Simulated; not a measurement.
# Cd5B3O9F (Cm): converging the G0W0 gap

Wanted: a G0W0 gap for Cd5B3O9F (Cm) that is converged in bands and cutoff, or an estimate of the limit.

Method: G0W0 on PBE, plane waves, PAW; PAW set soft_1.

## Step 1: Set-up

It takes space group Cm (No. 8, monoclinic). Conventional cell: a = 8.057 Å, b = 15.966 Å, c = 3.447 Å, α = 90.00°, β = 100.06°, γ = 90.00°. Cd has 4 O at 2.21 to 2.34 Å and 2 F at 2.32 to 2.43 Å nearest. Nearest to Cd lie 5 O at 2.24 to 2.32 Å and 1 F at 2.41 Å. Nearest to Cd lie 6 O at 2.28 to 2.53 Å. B has 3 O at 1.38 to 1.39 Å nearest. B has 3 O at 1.37 to 1.38 Å nearest. O has 1 B at 1.38 Å and 3 Cd at 2.28 to 2.53 Å nearest. Farther neighbours and most contacts between anions are not listed.

Geometry: measured cell, ions relaxed with PBE. The runs that relaxed it are not among those shown.

## Step 2: 180 empty bands, screening to 51 eV

G0W0 replaces the xc potential by the self-energy, built once from these orbitals. Only a window of levels is corrected, while the sums run over the empty bands that the input names. This step takes PAW set soft_1 files.

Input file input.yaml:

```yaml
crystal:
  lattice:
    - [4.0285, -7.983, 0.0]
    - [4.0285, 7.983, 0.0]
    - [-0.6021197902, 0.0, 3.3940036473]
  atoms:
    - { symbol: Cd, position: [0.2462962727, 0.2462962727, 0.7899811322] }
    - { symbol: Cd, position: [0.9724298757, 0.7350402179, 0.0744799693] }
    - { symbol: Cd, position: [0.7350402179, 0.9724298757, 0.0744799693] }
    - { symbol: Cd, position: [0.6518400433, 0.2985555541, 0.4174582514] }
    - { symbol: Cd, position: [0.2985555541, 0.6518400433, 0.4174582514] }
    - { symbol: B, position: [0.9595232564, 0.3532987672, 0.8339259883] }
    - { symbol: B, position: [0.3532987672, 0.9595232564, 0.8339259883] }
    - { symbol: B, position: [0.5970488156, 0.5970488156, 0.4660324346] }
    - { symbol: O, position: [0.8957514981, 0.4406553772, 0.0302231762] }
    - { symbol: O, position: [0.4406553772, 0.8957514981, 0.0302231762] }
    - { symbol: O, position: [0.7586236526, 0.6079587451, 0.5121223716] }
    - { symbol: O, position: [0.6079587451, 0.7586236526, 0.5121223716] }
    - { symbol: O, position: [0.1508703834, 0.4397995868, 0.8504555134] }
    - { symbol: O, position: [0.4397995868, 0.1508703834, 0.8504555134] }
    - { symbol: O, position: [0.4245597349, 0.4245597349, 0.371582259] }
    - { symbol: O, position: [0.8258058128, 0.1739893998, 0.6271527944] }
    - { symbol: O, position: [0.1739893998, 0.8258058128, 0.6271527944] }
    - { symbol: F, position: [0.0403730065, 0.0403730065, 0.1848680449] }
kpoints:
  mp_grid: { grid: [2, 2, 4] }
hamiltonian:
  xc: pbe
  pseudopotentials: { kind: paw, paw: { folder: soft_1 } }
scf:
  occupations: { method: fixed }
gw:
  n_empty_bands: 180
  ecut_chi: 51
  qp_bands: [v4, c4]
  qp_kpoints: band_edges
  screening: { model: contour_deformation }
```

Started as:

```
$ dft run input.yaml --threads 2 --pin off --max-ram 92160MiB --backend cuda --events-out ev --progress --plain --runs-dir out --devices 1 --max-vram 13GiB
```

Numbers of over 12 decimals in the logs are rounded to 6 here.

What it wrote:

```text
GPUs: using 1 of 1 available (devices: 1).
Engine: dft, x86_64-unknown-linux-gnu
Pseudopotentials: kind: paw
Pseudopotential: Cd, paw, valence charge 20, recommended cutoff 420 eV (normal), soft_1/Cd.paw
Pseudopotential: B, paw, valence charge 3, recommended cutoff 420 eV (normal), soft_1/B.paw
Pseudopotential: O, paw, valence charge 6, recommended cutoff 420 eV (normal), soft_1/O.paw
Pseudopotential: F, paw, valence charge 7, recommended cutoff 420 eV (normal), soft_1/F.paw
Functional definition: PBE
  parameter kappa = 0.804
  parameter beta = 0.066725
  exchange = pbe_x(kappa = kappa, mu = beta*pi^2/3)
  correlation = pbe_c(beta = beta)
device memory: the entry about to start is reckoned to put 3.3 GiB on a device that reports 46.2 GiB free (of which the cap on the GPU budget leaves the run 13.0 GiB)
GPU FFT provider: cuFFT
GPU libraries: cuBLAS 13.8.2, cuFFT 12.4.0, cuSOLVER 12.3.4
Crystal: 18 atoms, lattice volume = 218.299 Å³
Basis set: ecut = 420 eV, 4281 PW (Γ)
Bands: 103, of which v1, the nominal top of the filled ones, is band 85 counted from 1 (84 counted from 0)
Symmetry: 2 space group operations
Space group: Cm (ITA 8), of the structure as read, at distance tolerance 6.0e-5 Å
k-points: 9 of 16 (time reversal used)
Non-local potential: Cd, projectors of the file, l = 0: 3, l = 1: 2, l = 2: 2, l = 3: 1
Non-local potential: B, projectors of the file, l = 0: 2, l = 1: 2, l = 2: 1
Non-local potential: O, projectors of the file, l = 0: 2, l = 1: 2, l = 2: 1
Non-local potential: F, projectors of the file, l = 0: 2, l = 1: 2, l = 2: 1
PAW form: soft (Blöchl's): semilocal exchange-correlation on the pseudo side does not see the compensation charge
PAW one-centre angular grid: Cd, 590 points (default); XC on 64 Gauss nodes
PAW one-centre angular grid: B, 110 points (default); XC on 64 Gauss nodes
PAW one-centre angular grid: O, 110 points (default); XC on 64 Gauss nodes
PAW one-centre angular grid: F, 110 points (default); XC on 64 Gauss nodes
Initial density: superposition of atomic densities (chi_scale 0.1, normalization cell, long waves kept (reshape's long-wave potential 0.43 eV rms))
Initial wavefunctions: pseudopotential atomic-orbital guess
GPU buffer pool allocated for 86400 grid points (all kernels)
GPU transforms: local potential and band sums: pruned to the plane-wave sphere, on 60×60×24
Functional: x = pbe(κ = 0.804, μ = 0.219515), c = pbe(β = 0.066725)
SCF iter   1: F=—  HF=-47676.919925 eV  |F-HF|=—  |Δ(HF+E_count)|=         —  Δρ=1.97e-1  dr2=1.02e2  ethr=3.10e-3  ⟨swp⟩=4.4  Hψ=2776  notcnv=0  defer=144
preconditioner: auto → Resta (q_TF=auto, 2.617 Å⁻¹)  ε∞=4.5  [insulator: Δε(μ)=0.269 eV  Ē_g=15.324 eV  n_scr=64 (ndim 8)  ℏωp=28.7 eV  f_vac=0.018  ε∞_Penn≈4.5]
SCF iter   2: F=—  HF=-47668.059591 eV  |F-HF|=—  |Δ(HF+E_count)|=    8.86e0  Δρ=1.25e-1  dr2=1.99e1  ethr=3.10e-3  ⟨swp⟩=4.0  Hψ=3038  notcnv=0  defer=125
SCF iter   3: F=—  HF=-47662.900482 eV  |F-HF|=—  |Δ(HF+E_count)|=    5.16e0  Δρ=4.53e-2  dr2=3.41e0  ethr=3.10e-3  ⟨swp⟩=3.0  Hψ=1710  notcnv=0  defer=137
SCF iter   4: F=—  HF=-47662.264667 eV  |F-HF|=—  |Δ(HF+E_count)|=   6.36e-1  Δρ=1.98e-2  dr2=7.07e-1  ethr=2.01e-3  ⟨swp⟩=2.4  Hψ=1707  notcnv=0  defer=133
SCF iter   5: F=—  HF=-47662.147754 eV  |F-HF|=—  |Δ(HF+E_count)|=   1.17e-1  Δρ=4.52e-3  dr2=6.17e-2  ethr=4.16e-4  ⟨swp⟩=2.3  Hψ=1458  notcnv=0  defer=141
SCF iter   6: F=—  HF=-47662.140716 eV  |F-HF|=—  |Δ(HF+E_count)|=   7.04e-3  Δρ=2.21e-3  dr2=1.26e-2  ethr=3.63e-5  ⟨swp⟩=2.0  Hψ=1597  notcnv=0  defer=144
SCF iter   7: F=—  HF=-47662.142055 eV  |F-HF|=—  |Δ(HF+E_count)|=   1.34e-3  Δρ=1.52e-3  dr2=5.58e-3  ethr=7.41e-6  ⟨swp⟩=2.6  Hψ=1361  notcnv=0  defer=144
SCF iter   8: F=—  HF=-47662.141435 eV  |F-HF|=—  |Δ(HF+E_count)|=   6.20e-4  Δρ=4.98e-4  dr2=5.81e-4  ethr=3.28e-6  ⟨swp⟩=2.2  Hψ=1421  notcnv=0  defer=144
SCF iter   9: F=—  HF=-47662.141380 eV  |F-HF|=—  |Δ(HF+E_count)|=   5.50e-5  Δρ=1.79e-4  dr2=9.04e-5  ethr=3.42e-7  ⟨swp⟩=2.0  Hψ=1361  notcnv=0  defer=143
SCF iter  10: F=—  HF=-47662.141375 eV  |F-HF|=—  |Δ(HF+E_count)|=   4.54e-6  Δρ=6.27e-5  dr2=6.40e-6  ethr=5.32e-8  ⟨swp⟩=2.0  Hψ=1424  notcnv=0  defer=118
SCF iter  11: F=—  HF=-47662.141378 eV  |F-HF|=—  |Δ(HF+E_count)|=   2.86e-6  Δρ=1.69e-5  dr2=5.79e-7  ethr=3.76e-9  ⟨swp⟩=2.0  Hψ=1401  notcnv=0  defer=117
SCF iter  12: F=—  HF=-47662.141379 eV  |F-HF|=—  |Δ(HF+E_count)|=   8.58e-7  Δρ=1.05e-5  dr2=2.00e-7  ethr=5.88e-11  ⟨swp⟩=11.1  Hψ=3797  notcnv=0
SCF iter  13: F=-47662.141379 eV  HF=-47662.141379 eV  |F-HF|=3.50e-8  |Δ(HF+E_count)|=   8.77e-8  Δρ=6.65e-6  dr2=7.92e-8  ethr=5.88e-11  ⟨swp⟩=3.0  Hψ=1916  notcnv=0
SCF 1 converged in 13 iterations: F = -47662.141379 eV  dr2 = 7.92e-8
  greatest PAW one-centre occupation: 1.000 electrons in one spin orbital (limit 2), on the Cd atom at site 0 (counted from 0), in its partial waves of l = 1
device memory: the entry about to start is reckoned to put 4.0 GiB (of the 4.0 GiB reckoned in all, the device holds 0.1 GiB already) on a device that reports 42.3 GiB free (of which the cap on the GPU budget leaves the run 12.9 GiB)
NSCF: frozen V_eff on 9 k-points
the band table was solved once the SCF had ended and its energy, with any forces and stress, was formed, with the checks that follow a solve (3409 applications of the Hamiltonian). They found nothing against the state; the energy, forces and stress were not computed again (output.eigenvalues in the input reference)
device memory: the entry about to start is reckoned to put 3.5 GiB on a device that reports 41.1 GiB free (of which the cap on the GPU budget leaves the run 13.0 GiB)
NSCF: frozen V_eff on 9 k-points
G₀W₀ screening: q 1/9
[... further progress lines ...]
device memory: the entry about to start is reckoned to put 1.4 GiB on a device that reports 40.4 GiB free (of which the cap on the GPU budget leaves the run 13.0 GiB)
NSCF: frozen V_eff on 1 k-points
device memory: the entry about to start is reckoned to put 1.4 GiB on a device that reports 40.4 GiB free (of which the cap on the GPU budget leaves the run 13.0 GiB)
NSCF: frozen V_eff on 1 k-points
device memory: the entry about to start is reckoned to put 1.4 GiB on a device that reports 40.4 GiB free (of which the cap on the GPU budget leaves the run 13.0 GiB)
NSCF: frozen V_eff on 1 k-points
SCF converged after 13 iterations
Free energy (F): -47662.141379 eV
Harris-Foulkes:  -47662.141379 eV  (|F-HF|=3.50e-8)
Internal energy: -47662.141379 eV  (E = F + TS)
E sigma→0 (E₀):  -47662.141379 eV
Fermi energy:    8.191277 eV
--- Per-component energies (eV) ---
  E_band       = -2294.984489
  E_kinetic    = 4072.726122
  E_local      = -20454.593153  (includes V_loc(G=0)·N_el)
  E_nonlocal   = 1202.138798
  E_hartree    = 9087.101604
  E_xc         = -1597.312577
  E_vxc        = -2009.923781  (∫ρ·V_xc dr)
  E_paw        = -22415.642665  (= ΣΔE_a)
  E_vpaw       = -3279.552780  (= ΣTr[D̂ρ^β])
  E_aug_tail   = 0.009533  (compensation charges beyond the density's cutoff)
  E_ewald      = -17556.569041
  E_smearing   = -0.000000  (= −TS)
  E_closure    = -0.000000  (closes the sum)
  Σ components = -47662.141379   (vs F -47662.141379, Δ=0.00e0)
--- Band table (eV; the first three rows and the last of 9) ---
  k-point 0: bands = [... 81 lower, 7.6686, 7.7161, 7.8924, 8.1375, 9.9373, 12.7757, 13.2226, 13.2459, ... 14 higher]
  k-point 1: bands = [... 81 lower, 7.4509, 7.7962, 7.9459, 8.1825, 11.4411, 13.2483, 13.6108, 13.8564, ... 14 higher]
  k-point 2: bands = [... 81 lower, 7.5503, 7.6947, 8.0655, 8.1410, 13.0391, 13.4103, 13.8616, 13.9352, ... 14 higher]
  k-point 8: bands = [... 81 lower, 7.5489, 7.6171, 8.0883, 8.1858, 12.8930, 13.6587, 13.7289, 13.9855, ... 14 higher]
--- G₀W₀: contour deformation, 7 samples at zero and on the imaginary axis and 2 off it, 16 q-points, 180 empty bands' worth ---
  eigenvalues of the whole cell's RPA ε∞ on this k-mesh (on a slab, of 1 + 4πα/V) = 3.4225, 3.6907, 3.8196; static W/v taken at q = 0 is 0.275640
  gw.qp_kpoints: band_edges: 9 of 9 stored k-points solved, in 1 pass; an edge of the gap read off the rows below is read off those points alone
    ik  band        ε_KS         Σx   Σc(E_QP)       V_xc       Z   E_QP_lin       E_QP  E_QP is
     0    82      7.6686   -28.1590     4.7069   -22.8574  0.7731     7.0685     7.0740  root
     0    83      7.7161   -26.8322     5.0427   -21.1289  0.7609     7.0475     7.0555  root
     0    84      7.8924   -27.3731     4.9496   -21.8017  0.7628     7.2637     7.2706  root
     0    85      8.1375   -27.5709     4.9886   -22.0352  0.7638     7.5854     7.5904  root
     0    86      9.9373   -10.1885    -3.2842   -14.3046  0.8353    10.7753    10.7692  root
     0    87     12.7757   -10.8393    -3.5475   -15.6882  0.8133    14.1003    14.0771  root
     0    88     13.2226   -10.6163    -3.7502   -15.6734  0.8162    14.5543    14.5295  root
     0    89     13.2459   -12.3235    -3.5530   -17.3385  0.8069    14.7401    14.7080  root
     1    82      7.4509   -27.7935     4.9008   -22.2892  0.7657     6.8412     6.8475  root
     1    83      7.7962   -27.0886     4.9967   -21.4888  0.7597     7.1864     7.1931  root
     1    84      7.9459   -27.2870     5.0606   -21.6297  0.7617     7.3429     7.3491  root
     1    85      8.1825   -27.5919     5.0219   -22.0150  0.7632     7.6223     7.6276  root
     1    86     11.4411   -11.0798    -3.3496   -15.5519  0.8246    12.5774    12.5636  root
     1    87     13.2483   -10.8827    -3.7391   -16.0462  0.8124    14.7042    14.6727  root
     1    88     13.6108   -11.9308    -3.7598   -17.2554  0.8057    15.2162    15.1755  root
     1    89     13.8564   -11.2936    -3.9025   -16.7165  0.8082    15.4160    15.3768  root
     2    82      7.5503   -27.6059     4.8858   -22.1137  0.7657     6.9377     6.9440  root
     2    83      7.6947   -26.6770     5.0298   -21.0519  0.7570     7.0925     7.0993  root
     2    84      8.0655   -27.5651     5.0682   -21.8935  0.7641     7.4559     7.4621  root
     2    85      8.1410   -27.6739     5.0203   -22.0845  0.7628     7.5663     7.5719  root
     2    86     13.0391    -9.6056    -3.9158   -14.9700  0.8204    14.5175    14.4876  root
     2    87     13.4103    -9.5643    -4.0183   -15.0256  0.8196    14.8840    14.8534  root
     2    88     13.8616   -10.9232    -3.9607   -16.4493  0.8104    15.4692    15.4270  root
     2    89     13.9352   -10.3248    -3.8967   -15.6301  0.8125    15.3766    15.3438  root
[...]
8    82      7.5489   -27.8052     4.8182   -22.3849  0.7686     6.9408     6.9468  root
     8    83      7.6171   -26.4520     5.0830   -20.7606  0.7549     7.0014     7.0087  root
     8    84      8.0883   -27.6519     5.1016   -21.9416  0.7637     7.4733     7.4796  root
     8    85      8.1858   -27.7122     4.9306   -22.2205  0.7652     7.6194     7.6247  root
     8    86     12.8930    -9.0911    -3.9770   -14.5085  0.8244    14.3614    14.3334  root
     8    87     13.6587   -10.8603    -3.9252   -16.3336  0.8124    15.2449    15.2067  root
     8    88     13.7289    -9.8403    -4.0963   -15.4554  0.8142    15.2854    15.2477  root
     8    89     13.9855   -11.1229    -3.8906   -16.5421  0.8077    15.5547    15.5141  root
```

Elapsed: 20 s, on 1 × NVIDIA H100 80GB HBM3 (shared by 6 runs) with 2 threads of AMD EPYC 7R13 (Zen 3), shared host; peak memory 1.4 GiB; 27 s of CPU time.

The column dr2 measures how far the density is from self-consistency, as an energy; F and HF (Harris–Foulkes) agree once it is small.

Numbers from this step:

| Property | Result |
| --- | --- |
| bands summed | 265 |
| RPA ε∞ on this mesh (eigenvalues) | 3.423, 3.691, 3.820 |
| plane waves in the screening matrix | 177 |
| q-points in the mesh | 16 |
| G0W0 gap on the mesh | 3.109 eV |
| k of the valence top | -0.5, -0.5, 0.25 |
| k of the conduction bottom | 0, 0, 0 |
| starting gap on the mesh | 1.746 eV |
| Z at the valence top | 0.7633 |
| Z at the conduction bottom | 0.8353 |
| least direct G0W0 gap on the computed points | 3.179 eV |

The gap on the mesh goes from 1.75 eV to 3.11 eV, a correction of +1.36 eV. Between the two edge states, bare exchange in place of the xc potential would open the gap by 9.63 eV, and correlation takes back 8.26 eV.

## Step 3: 510 empty bands, screening to 102 eV

Bands and screening cutoff are moved together, since each hides the error of the other.

Changes to input.yaml since step 2:

```diff
@@ -32,4 +32,4 @@
 gw:
-  n_empty_bands: 180
-  ecut_chi: 51
+  n_empty_bands: 510
+  ecut_chi: 102
   qp_bands: [v4, c4]
```

What it wrote:

```text
GPUs: using 1 of 1 available (devices: 1).
[...]
GPU FFT provider: cuFFT
GPU libraries: cuBLAS 13.8.2, cuFFT 12.4.0, cuSOLVER 12.3.4
Crystal: 18 atoms, lattice volume = 218.299 Å³
Basis set: ecut = 420 eV, 4281 PW (Γ)
Bands: 103, of which v1, the nominal top of the filled ones, is band 85 counted from 1 (84 counted from 0)
Symmetry: 2 space group operations
[...]
k-points: 9 of 16 (time reversal used)
[...]
GPU buffer pool allocated for 86400 grid points (all kernels)
[...]
SCF iter   1: F=—  HF=-47676.919925 eV  |F-HF|=—  |Δ(HF+E_count)|=         —  Δρ=1.97e-1  dr2=1.02e2  ethr=3.10e-3  ⟨swp⟩=4.4  Hψ=2776  notcnv=0  defer=144
[...]
SCF iter  13: F=-47662.141379 eV  HF=-47662.141379 eV  |F-HF|=3.50e-8  |Δ(HF+E_count)|=   8.77e-8  Δρ=6.65e-6  dr2=7.92e-8  ethr=5.88e-11  ⟨swp⟩=3.0  Hψ=1916  notcnv=0
SCF 1 converged in 13 iterations: F = -47662.141379 eV  dr2 = 7.92e-8
[...]
NSCF: frozen V_eff on 9 k-points
[...]
G₀W₀ screening: q 1/9
[... further progress lines ...]
[...]
SCF converged after 13 iterations
Free energy (F): -47662.141379 eV
[...]
Internal energy: -47662.141379 eV  (E = F + TS)
E sigma→0 (E₀):  -47662.141379 eV
Fermi energy:    8.191277 eV
[...]
--- Band table (eV; the first three rows and the last of 9) ---
  k-point 0: bands = [... 81 lower, 7.6686, 7.7161, 7.8924, 8.1375, 9.9373, 12.7757, 13.2226, 13.2459, ... 14 higher]
  k-point 1: bands = [... 81 lower, 7.4509, 7.7962, 7.9459, 8.1825, 11.4411, 13.2483, 13.6108, 13.8564, ... 14 higher]
  k-point 2: bands = [... 81 lower, 7.5503, 7.6947, 8.0655, 8.1410, 13.0391, 13.4103, 13.8616, 13.9352, ... 14 higher]
  k-point 8: bands = [... 81 lower, 7.5489, 7.6171, 8.0883, 8.1858, 12.8930, 13.6587, 13.7289, 13.9855, ... 14 higher]
[...]
0    82      7.6686   -28.1590     4.5114   -22.8574  0.7656     6.8687     6.8784  root
     0    83      7.7161   -26.8322     4.8788   -21.1289  0.7537     6.8790     6.8916  root
     0    84      7.8924   -27.3731     4.7845   -21.8017  0.7554     7.0943     7.1056  root
     0    85      8.1375   -27.5709     4.8082   -22.0352  0.7559     7.4010     7.4100  root
     0    86      9.9373   -10.1885    -3.4634   -14.3046  0.8305    10.5936    10.5901  root
     0    87     12.7757   -10.8393    -3.8432   -15.6882  0.8088    13.7939    13.7814  root
     0    88     13.2226   -10.6163    -4.0217   -15.6734  0.8117    14.2724    14.2579  root
     0    89     13.2459   -12.3235    -3.8559   -17.3385  0.8010    14.4238    14.4050  root
[...]
8    86     12.8930    -9.0911    -4.3603   -14.5085  0.8202    13.9636    13.9501  root
     8    87     13.6587   -10.8603    -4.3116   -16.3336  0.8078    14.8395    14.8204  root
     8    88     13.7289    -9.8403    -4.4970   -15.4554  0.8099    14.8653    14.8470  root
     8    89     13.9855   -11.1229    -4.2178   -16.5421  0.8028    15.2097    15.1868  root
```

It took 38 s on 1 × NVIDIA H100 80GB HBM3 (shared by 6 runs) with 2 threads; peak memory 2 GiB; 54 s of CPU time.

This step gave:

```yaml
bands_summed: 595
rpa_eps_infinity_on_this_mesh_eigenvalues: 3.420, 3.676, 3.805
plane_waves_in_the_screening_matrix: 507
q_points_in_the_mesh: 16
g0w0_gap_on_the_mesh: 3.112 eV
k_of_the_valence_top: -0.5, -0.5, 0.25
k_of_the_conduction_bottom: 0, 0, 0
starting_gap_on_the_mesh: 1.746 eV
z_at_the_valence_top: 0.7553
z_at_the_conduction_bottom: 0.8305
least_direct_g0w0_gap_on_the_computed_points: 3.180 eV
```

Against the run with 2×2×4 mesh, 180 empty bands, screening to 51 eV, PAW set soft_1 files, the gap moves by +0.003 eV.

[end of part 1 of 2]

[Paths, hosts, dates, memory and timing lines, banners, echoed tables and standing remarks are left out of the program output.]

[Logs are printed without paths, hosts, clocks, repeated set-up lines and the standing remarks that a program may print on its own settings, such as how far it seeks lower states.]

[Runs of the session that timed out or met a known fault of the program may be left out.]

[Cells called generated may have been cut or substituted from an entry of the Crystallography Open Database or the Materials Project.]

[Hosts, paths, dates, database ids (printed as entryN), source tags and the programs' standing remarks are cut or masked in the printed files.]
